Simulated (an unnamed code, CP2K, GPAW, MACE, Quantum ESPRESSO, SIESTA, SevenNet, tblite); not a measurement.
# Running random packing of Li52Si48 (at. %) (94 atoms) with CP2K

Aim: run random packing of Li52Si48 (at. %) (94 atoms) in CP2K and see how near its forces come to a plane-wave reference.

Main program and level: CP2K 2026.2; the method is named at each step.

## (1) The starting structure

The cell holds 94 atoms: 49 Li and 45 Si. Cell: a = 12.109 Å, b = 12.109 Å, c = 12.109 Å, α = 90.0°, β = 90.0°, γ = 90.0°. 94 atoms (49 Li, 45 Si) packed at random in a cube at 1.5 g/cm³ and pushed apart as soft spheres; a start for melting by ab initio MD, not an equilibrated structure. Then every atom was moved at random, 0.05 Å r.m.s. a Cartesian component.

The yardstick, on the same geometry:

| Property | Result |
| --- | --- |
| method | Kohn-Sham DFT, PBE, PAW, plane waves (unnamed code); cutoff 420 eV, Γ point, fermi-dirac smearing of 0.05 eV; PAW set soft_2 |
| r.m.s. force component | 0.9755 eV/Å |
| longest force | 8.372 eV/Å |
| pressure | 2.158 GPa |
| SCF cycles | 9 |
| time | 21 s on 4 threads of Arm Neoverse V1, shared host |
| CPU time | 74 s |

## (2) PBE, DZVP-MOLOPT-SR, 800/50 Ry, diagonalisation

Method: Kohn-Sham DFT, PBE, GTH-PBE pseudopotentials, Gaussian and plane waves, DZVP-MOLOPT-SR-GTH, diagonalisation.

Input file input.inp:

```
&GLOBAL
  PROJECT cell
  RUN_TYPE ENERGY_FORCE
  PRINT_LEVEL LOW
&END GLOBAL
&FORCE_EVAL
  METHOD QS
  STRESS_TENSOR ANALYTICAL
  &DFT
    BASIS_SET_FILE_NAME BASIS_MOLOPT
    POTENTIAL_FILE_NAME GTH_POTENTIALS
    &MGRID
      CUTOFF 800
      REL_CUTOFF 50
      NGRIDS 5
    &END MGRID
    &QS
      EPS_DEFAULT 1.0E-12
    &END QS
    &SCF
      SCF_GUESS ATOMIC
      EPS_SCF 5.0E-06
      MAX_SCF 200
      ADDED_MOS 39
      &DIAGONALIZATION
        ALGORITHM STANDARD
      &END DIAGONALIZATION
      &SMEAR ON
        METHOD FERMI_DIRAC
        ELECTRONIC_TEMPERATURE [K] 580
      &END SMEAR
      &MIXING
        METHOD BROYDEN_MIXING
        ALPHA 0.15
        NBROYDEN 12
      &END MIXING
      &PRINT
        &RESTART OFF
        &END RESTART
      &END PRINT
    &END SCF
    &XC
      &XC_FUNCTIONAL PBE
      &END XC_FUNCTIONAL
    &END XC
    &PRINT
      &MULLIKEN ON
      &END MULLIKEN
      &HIRSHFELD ON
        SHAPE_FUNCTION DENSITY
      &END HIRSHFELD
      &MO ON
        EIGENVALUES T
        OCCUPATION_NUMBERS T
        MO_INDEX_RANGE 153 176
        &EACH
          QS_SCF 0
        &END EACH
        ADD_LAST NUMERIC
      &END MO
    &END PRINT
  &END DFT
  &SUBSYS
    &CELL
      A 12.10910 0.00000 0.00000
      B 0.00000 12.10910 0.00000
      C 0.00000 0.00000 12.10910
    &END CELL
    &COORD
      SCALED
      Li 0.50602 0.84111 0.97862
      Li 0.81145 0.58231 0.37229
      Li 0.54227 0.28813 0.94192
      Li 0.07074 0.72936 0.03728
      Li 0.42876 0.21769 0.27234
      Li 0.56099 0.40688 0.65577
      Li 0.46433 0.96132 0.65571
      Li 0.99574 0.23137 0.02001
      Li 0.27125 0.19712 0.66543
      Li 0.04213 0.56186 0.17803
      Li 0.04558 0.00084 0.41685
      Li 0.78711 0.20501 0.05212
      Li 0.67417 0.88870 0.11731
      Li 0.95419 0.24741 0.21607
      Li 0.57266 0.09622 0.02462
      Li 0.12148 0.12670 0.24519
      Li 0.43272 0.80230 0.43667
      Li 0.33504 0.27733 0.98377
      Li 0.87249 0.49282 0.84891
      Li 0.76359 0.30596 0.26336
      Li 0.84165 0.07845 0.29011
      Li 0.69178 0.70371 0.48802
      Li 0.34591 0.09642 0.41573
      Li 0.45344 0.56773 0.58944
      Li 0.27187 0.86926 0.04492
      Li 0.33277 0.58980 0.42928
      Li 0.86070 0.53744 0.64748
      Li 0.78451 0.40565 0.01272
      Li 0.24701 0.71892 0.18764
      Li 0.29949 0.06735 0.21426
      Li 0.06556 0.93409 0.93850
      Li 0.02227 0.99305 0.74000
      Li 0.91423 0.75612 0.34175
      Li 0.40059 0.41659 0.33329
      Li 0.06146 0.41718 0.97734
      Li 0.88654 0.29203 0.83505
      Li 0.88107 0.04859 0.53908
      Li 0.23377 0.75742 0.47511
      Li 0.61783 0.18377 0.36238
      Li 0.64940 0.53385 0.94733
      Li 0.69696 0.98079 0.45196
      Li 0.75658 0.06530 0.85030
      Li 0.43157 0.52128 0.14206
      Li 0.32905 0.38846 0.70366
      Li 0.67773 0.23690 0.66576
      Li 0.90168 0.29692 0.43515
      Li 0.66255 0.64293 0.24038
      Li 0.15495 0.79917 0.74116
      Li 0.74041 0.39950 0.51460
      Si 0.15487 0.30900 0.14162
      Si 0.43410 0.53869 0.78088
      Si 0.58633 0.69259 0.84917
      Si 0.08086 0.22365 0.41350
      Si 0.95812 0.45971 0.37168
      Si 0.58162 0.85456 0.53817
      Si 0.46973 0.28469 0.53535
[... 34 atom lines left out ...]
      Si 0.01066 0.97072 0.12458
      Si 0.13438 0.11652 0.88102
      Si 0.14294 0.32477 0.78448
      Si 0.28202 0.45124 0.03735
    &END COORD
    &KIND Li
      BASIS_SET DZVP-MOLOPT-SR-GTH-q3
      POTENTIAL GTH-PBE-q3
    &END KIND
    &KIND Si
      BASIS_SET DZVP-MOLOPT-SR-GTH-q4
      POTENTIAL GTH-PBE-q4
    &END KIND
  &END SUBSYS
  &PRINT
    &FORCES ON
    &END FORCES
    &STRESS_TENSOR ON
    &END STRESS_TENSOR
  &END PRINT
&END FORCE_EVAL
```

Command:

```sh
OMP_NUM_THREADS=2 cp2k.psmp -i input.inp > output.txt
```

Numbers of over 12 decimals in the logs are rounded to 6 here.

Output:

```text
CP2K| version string:                                       CP2K version 2026.2
 CP2K| Input file name                                                 input.inp
 GLOBAL| Basis set file name                                        BASIS_MOLOPT
 GLOBAL| Potential file name                                      GTH_POTENTIALS
 GLOBAL| Run type                                                   ENERGY_FORCE
 GLOBAL| Total number of message passing processes                             1
 GLOBAL| Number of threads for this process                                    2
 TOTAL NUMBERS AND MAXIMUM NUMBERS
  Total number of            - Atomic kinds:                                   2
                             - Atoms:                                         94
                             - Shell sets:                                    94
                             - Shells:                                       421
                             - Primitive Cartesian functions:                425
                             - Cartesian basis functions:                    924
                             - Spherical basis functions:                    879
  Maximum angular momentum of- Orbital basis functions:                        2
                             - Local part of the GTH pseudopotential:          6
                             - Non-local part of the GTH pseudopotential:      2
 SCF PARAMETERS         Density guess:                                    ATOMIC
                        max_scf:                                             200
                        eps_scf:                                        5.00E-06
                        added MOs                                        39    0
                        Mixing method:                            BROYDEN_MIXING
                                                charge density mixing in g-space
                        Smear method:                                FERMI_DIRAC
                        Electronic temperature [K]:                        580.0
                        Electronic temperature [a.u.]:                  1.84E-03
                        Accuracy threshold:                             1.00E-10
 Extrapolation method: initial_guess
 Number of electrons:                                                        327
 Number of occupied orbitals:                                                164
 Number of molecular orbitals:                                               203
 Number of orbital functions:                                                879
 Number of independent orbital functions:                                    879
 SCF WAVEFUNCTION OPTIMIZATION
  Step     Update method      Convergence         Total energy    Change
     1 NoMix/Diag. 0.15E+00    1.05795208      -548.2408694067 -5.48E+02
     2 Broy./Diag. 0.15E+00    0.16695423      -543.8167081365  4.42E+00
     3 Broy./Diag. 0.15E+00    0.08175019      -543.1972208622  6.19E-01
     4 Broy./Diag. 0.15E+00    0.03937572      -543.1829255201  1.43E-02
[...]
16 Broy./Diag. 0.15E+00    0.00000935      -541.7031147992 -2.69E-04
    17 Broy./Diag. 0.15E+00    0.00000436      -541.7032381696 -1.23E-04
  *** SCF run converged in    17 steps ***
  Electronic density on regular grids:       -326.9999999999        0.0000000001
  Core density on regular grids:              326.9999999993       -0.0000000007
  Total charge density on r-space grids:       -0.0000000006
  Total charge density g-space grids:          -0.0000000006
  Overlap energy of the core charge distribution:               1.20363e-08
  Self energy of the core charge distribution:               -772.619167
  Core Hamiltonian energy:                                    112.776610
  Hartree energy:                                             261.607339
  Exchange-correlation energy:                               -143.456349
  Electronic entropic energy:                                  -0.011671
  Fermi energy:                                                 0.112756
  Total energy:                                              -541.703238
  Total energy (extrapolated to T->0):                       -541.697403
 MO| EIGENVALUES AND OCCUPATION NUMBERS
 MO|
 MO|  Index      Eigenvalue [a.u.]        Eigenvalue [eV]             Occupation
 MO|    153               0.091204               2.481774               1.999984
 MO|    154               0.091864               2.499749               1.999977
 MO|    155               0.093199               2.536075               1.999952
[...]
MO|    175               0.134213               3.652109               0.000017
 MO|    176               0.135725               3.693271               0.000007
 MO| Sum:                                                             327.000000
 MO| E(Fermi):            0.112756 a.u.          3.068251 eV
 !-----------------------------------------------------------------------------!
                     Mulliken Population Analysis
 #  Atom  Element  Kind  Atomic population                           Net charge
       1     Li       1          2.925066                              0.074934
       2     Li       1          2.810104                              0.189896
       3     Li       1          2.752345                              0.247655
[...]
93     Si       2          4.092829                             -0.092829
      94     Si       2          4.178119                             -0.178119
 # Total charge                            327.000000                  0.000000
 !-----------------------------------------------------------------------------!
 !-----------------------------------------------------------------------------!
                           Hirshfeld Charges
  #Atom  Element  Kind  Ref Charge     Population                    Net charge
      1       Li     1       3.000          2.998                         0.002
      2       Li     1       3.000          2.960                         0.040
      3       Li     1       3.000          2.878                         0.122
[...]
93       Si     2       4.000          4.014                        -0.014
     94       Si     2       4.000          4.095                        -0.095
  Total Charge                                                           -0.000
 !-----------------------------------------------------------------------------!
 ENERGY| Total FORCE_EVAL ( QS ) energy [hartree]           -541.703298
 FORCES| Atomic forces [hartree/bohr]
 FORCES|   Atom     x               y               z               |f|
 FORCES|      1 -1.21113521E-02  4.91040570E-03 -1.26087426E-02   1.81597721E-02
 FORCES|      2  3.56887263E-05  2.51462661E-03  1.02736244E-02   1.05769551E-02
 FORCES|      3  1.34708225E-03  6.82904038E-03 -1.32975233E-02   1.50091489E-02
[...]
FORCES|     93 -1.58147187E-02 -1.83413193E-02  5.00558952E-02   5.56066720E-02
 FORCES|     94 -3.41586552E-02  3.87946914E-03  4.73446713E-03   3.47027259E-02
 FORCES| Sum    -5.39208190E-06  5.77350766E-07  4.19840074E-06
 FORCES| Total atomic force                                       6.85816666E-06
 STRESS| Analytical stress tensor [bar]
 STRESS|                        x                   y                   z
 STRESS|      x        1.71095795215E+04   9.02566499720E+03  -2.39110944100E+03
 STRESS|      y        9.02566499720E+03   2.89949241500E+04  -2.30664748001E+03
 STRESS|      z       -2.39110944100E+03  -2.30664748001E+03   2.63869811792E+04
 STRESS| 1/3 Trace                                             2.41638282836E+04
```

Banners, paths, timers and routine set-up lines are dropped from the logs unmarked, and long logs keep their key lines alone; longer cuts are marked.

Numbers from this run, and their distance from the reference:

```
r.m.s. force component                  : 0.9776 eV/Å
r.m.s. difference of force components   : 39.84 meV/Å
longest difference of force vectors     : 153.9 meV/Å
force difference over r.m.s. force      : 4.084 %
slope of forces against the reference's : 1.001
correlation of force components         : 0.9992
pressure                                : 2.416 GPa
pressure difference                     : 0.2586 GPa
```

Length of the force difference by element (eV/Å):

| element | atoms | mean | most |
| --- | --- | --- | --- |
| Li | 49 | 0.067 | 0.15 |
| Si | 45 | 0.060 | 0.11 |

Local excerpt of 12 atoms (numbers count through the whole input) about Li41, picked at random; x, y, z are measured from there.

| atom | x | y | z | distance (Å) | Hirshfeld charge (e) | Fx | Fy | Fz (eV/Å) |
| --- | --- | --- | --- | --- | --- | --- | --- | --- |
| Li41 | 0.00 | 0.00 | 0.00 | 0.00 | 0.08 | 0.10 | 0.20 | -0.30 |
| Si55 | -1.40 | -1.53 | 1.04 | 2.32 | -0.09 | 0.30 | 0.02 | 1.20 |
| Li37 | 2.23 | 0.82 | 1.05 | 2.60 | 0.05 | 0.07 | 0.30 | 0.31 |
| Si74 | -2.14 | 1.58 | 0.65 | 2.74 | -0.11 | 0.73 | -1.72 | 1.53 |
| Li39 | -0.96 | 2.46 | -1.08 | 2.85 | 0.06 | 0.51 | 0.57 | -0.66 |
| Li21 | 1.75 | 1.18 | -1.96 | 2.88 | 0.09 | 0.33 | -0.38 | -0.53 |
| Si75 | 1.31 | -0.69 | 2.99 | 3.34 | -0.05 | 2.13 | 3.28 | -1.50 |
| Li22 | -0.06 | -3.36 | 0.44 | 3.38 | 0.04 | -0.12 | 0.32 | -0.07 |
| Si57 | -2.38 | -1.74 | -2.19 | 3.68 | -0.02 | 0.16 | -0.98 | 0.00 |
| Li7 | -2.82 | -0.24 | 2.47 | 3.75 | -0.01 | 0.12 | -0.27 | 0.13 |
| Si69 | 3.30 | -1.63 | 1.12 | 3.84 | -0.02 | -0.13 | -0.71 | 0.22 |
| Li17 | -3.20 | -2.16 | -0.19 | 3.87 | 0.02 | -0.92 | -0.09 | 0.73 |

Forces lie 4.1 % from the reference's.

## (3) PBE, TZVP-UZH, 800/50 Ry, diagonalisation

Method: Kohn-Sham DFT, PBE, GTH-PBE pseudopotentials, Gaussian and plane waves, TZVP-MOLOPT (UZH set), diagonalisation.

Changes to input.inp since step 2:

```diff
@@ -9,4 +9,4 @@
   &DFT
-    BASIS_SET_FILE_NAME BASIS_MOLOPT
-    POTENTIAL_FILE_NAME GTH_POTENTIALS
+    BASIS_SET_FILE_NAME BASIS_MOLOPT_UZH
+    POTENTIAL_FILE_NAME POTENTIAL_UZH
     &MGRID
@@ -69,7 +69,30 @@
     &COORD
-      SCALED
-[... 94 atom lines left out: the same atoms as in the first run ...]
+      Li 6.12745 10.18509 11.85021
+      Li 9.82593 7.05125 4.50810
+      Li 6.56640 3.48899 11.40580
+      Li 0.85660 8.83189 0.45143
+      Li 5.19190 2.63603 3.29779
+      Li 6.79308 4.92695 7.94078
+      Li 5.62262 11.64072 7.94006
+      Li 12.05752 2.80168 0.24230
+      Li 3.28459 2.38695 8.05776
+      Li 0.51016 6.80362 2.15578
+      Li 0.55193 0.01017 5.04768
+      Li 9.53119 2.48249 0.63113
+      Li 8.16359 10.76136 1.42052
+      Li 11.55438 2.99591 2.61641
+      Li 6.93440 1.16514 0.29813
+      Li 1.47101 1.53422 2.96903
+      Li 5.23985 9.71513 5.28768
+      Li 4.05703 3.35822 11.91257
+      Li 10.56507 5.96761 10.27954
+      Li 9.24639 3.70490 3.18905
+[... 70 atom lines left out ...]
+      Si 0.12908 11.75455 1.50855
+      Si 1.62722 1.41095 10.66836
+      Si 1.73087 3.93267 9.49935
+      Si 3.41501 5.46411 0.45227
     &END COORD
     &KIND Li
-      BASIS_SET DZVP-MOLOPT-SR-GTH-q3
+      BASIS_SET TZVP-MOLOPT-PBE-GTH-q3
       POTENTIAL GTH-PBE-q3
@@ -77,3 +100,3 @@
     &KIND Si
-      BASIS_SET DZVP-MOLOPT-SR-GTH-q4
+      BASIS_SET TZVP-MOLOPT-PBE-GTH-q4
       POTENTIAL GTH-PBE-q4
```

Output:

```text
CP2K| version string:                                       CP2K version 2026.2
 CP2K| Input file name                                                 input.inp
 GLOBAL| Basis set file name                                    BASIS_MOLOPT_UZH
 GLOBAL| Potential file name                                       POTENTIAL_UZH
 GLOBAL| Run type                                                   ENERGY_FORCE
 GLOBAL| Total number of message passing processes                             1
 GLOBAL| Number of threads for this process                                    2
 TOTAL NUMBERS AND MAXIMUM NUMBERS
  Total number of            - Atomic kinds:                                   2
                             - Atoms:                                         94
[... lines left out ...]
                        Smear method:                                FERMI_DIRAC
[... lines left out ...]
 Number of electrons:                                                        327
[... lines left out ...]
  Step     Update method    Convergence         Total energy    Change
[... lines left out ...]
  *** SCF run converged in    17 steps ***
[... lines left out ...]
  Fermi energy:                                                 0.112915
  Total energy:                                              -541.780216
  Total energy (extrapolated to T->0):                       -541.774327
[... lines left out ...]
 MO| E(Fermi):            0.112915 a.u.          3.072580 eV
[... lines left out ...]
 !-----------------------------------------------------------------------------!
 !-----------------------------------------------------------------------------!
                           Hirshfeld Charges
  #Atom  Element  Kind  Ref Charge     Population                    Net charge
      1       Li     1       3.000          2.992                         0.008
      2       Li     1       3.000          2.957                         0.043
      3       Li     1       3.000          2.878                         0.122
[...]
93       Si     2       4.000          4.015                        -0.015
     94       Si     2       4.000          4.099                        -0.099
  Total Charge                                                           -0.000
 !-----------------------------------------------------------------------------!
 ENERGY| Total FORCE_EVAL ( QS ) energy [hartree]           -541.780310
 FORCES| Atomic forces [hartree/bohr]
 FORCES|   Atom     x               y               z               |f|
 FORCES|      1 -1.23052776E-02  4.37523218E-03 -1.26035701E-02   1.81497243E-02
 FORCES|      2 -8.62379687E-04  2.33497186E-03  9.58822582E-03   9.90605203E-03
 FORCES|      3  1.05170153E-03  6.11378841E-03 -1.29201246E-02   1.43322749E-02
[...]
FORCES|     93 -1.46745416E-02 -1.80413620E-02  4.87676592E-02   5.40288580E-02
 FORCES|     94 -3.43836117E-02  3.60929909E-03  4.13415817E-03   3.48188319E-02
 FORCES| Sum    -5.91154748E-06  3.41893837E-07  3.79436551E-06
 FORCES| Total atomic force                                       7.03281555E-06
 STRESS| Analytical stress tensor [bar]
 STRESS|                        x                   y                   z
 STRESS|      x        1.36846050985E+04   8.73690456449E+03  -2.64633937763E+03
 STRESS|      y        8.73690456449E+03   2.60569122221E+04  -2.18002583710E+03
 STRESS|      z       -2.64633937763E+03  -2.18002583710E+03   2.35391125435E+04
 STRESS| 1/3 Trace                                             2.10935432880E+04
```

Numbers from this run, and their distance from the reference:

| Item | Value |
| --- | --- |
| r.m.s. force component | 0.9704 eV/Å |
| r.m.s. difference of force components | 23.64 meV/Å |
| longest difference of force vectors | 135.3 meV/Å |
| force difference over r.m.s. force | 2.424 % |
| slope of forces against the reference's | 0.9945 |
| correlation of force components | 0.9997 |
| pressure | 2.109 GPa |
| pressure difference | -0.0484 GPa |

Against the first run (4.1 %), the force difference from the reference is 2.4 %, with 1108 basis functions against 879; this set comes with other potentials too, so the change isn't the basis's alone.

(Part 1 of 2 ends here.)

[Also dropped from logs without a mark: logging warnings of Python, and SIESTA's first energy breakdown and zero terms.]

[Logs are printed without paths, hosts, clocks, repeated set-up lines and the standing remarks that a program may print on its own settings, such as how far it seeks lower states.]

[Hosts, paths, dates, database ids (printed as entryN), source tags and the programs' standing remarks are cut or masked in the printed files.]

[This study's Quantum ESPRESSO runs used version 7.5.]
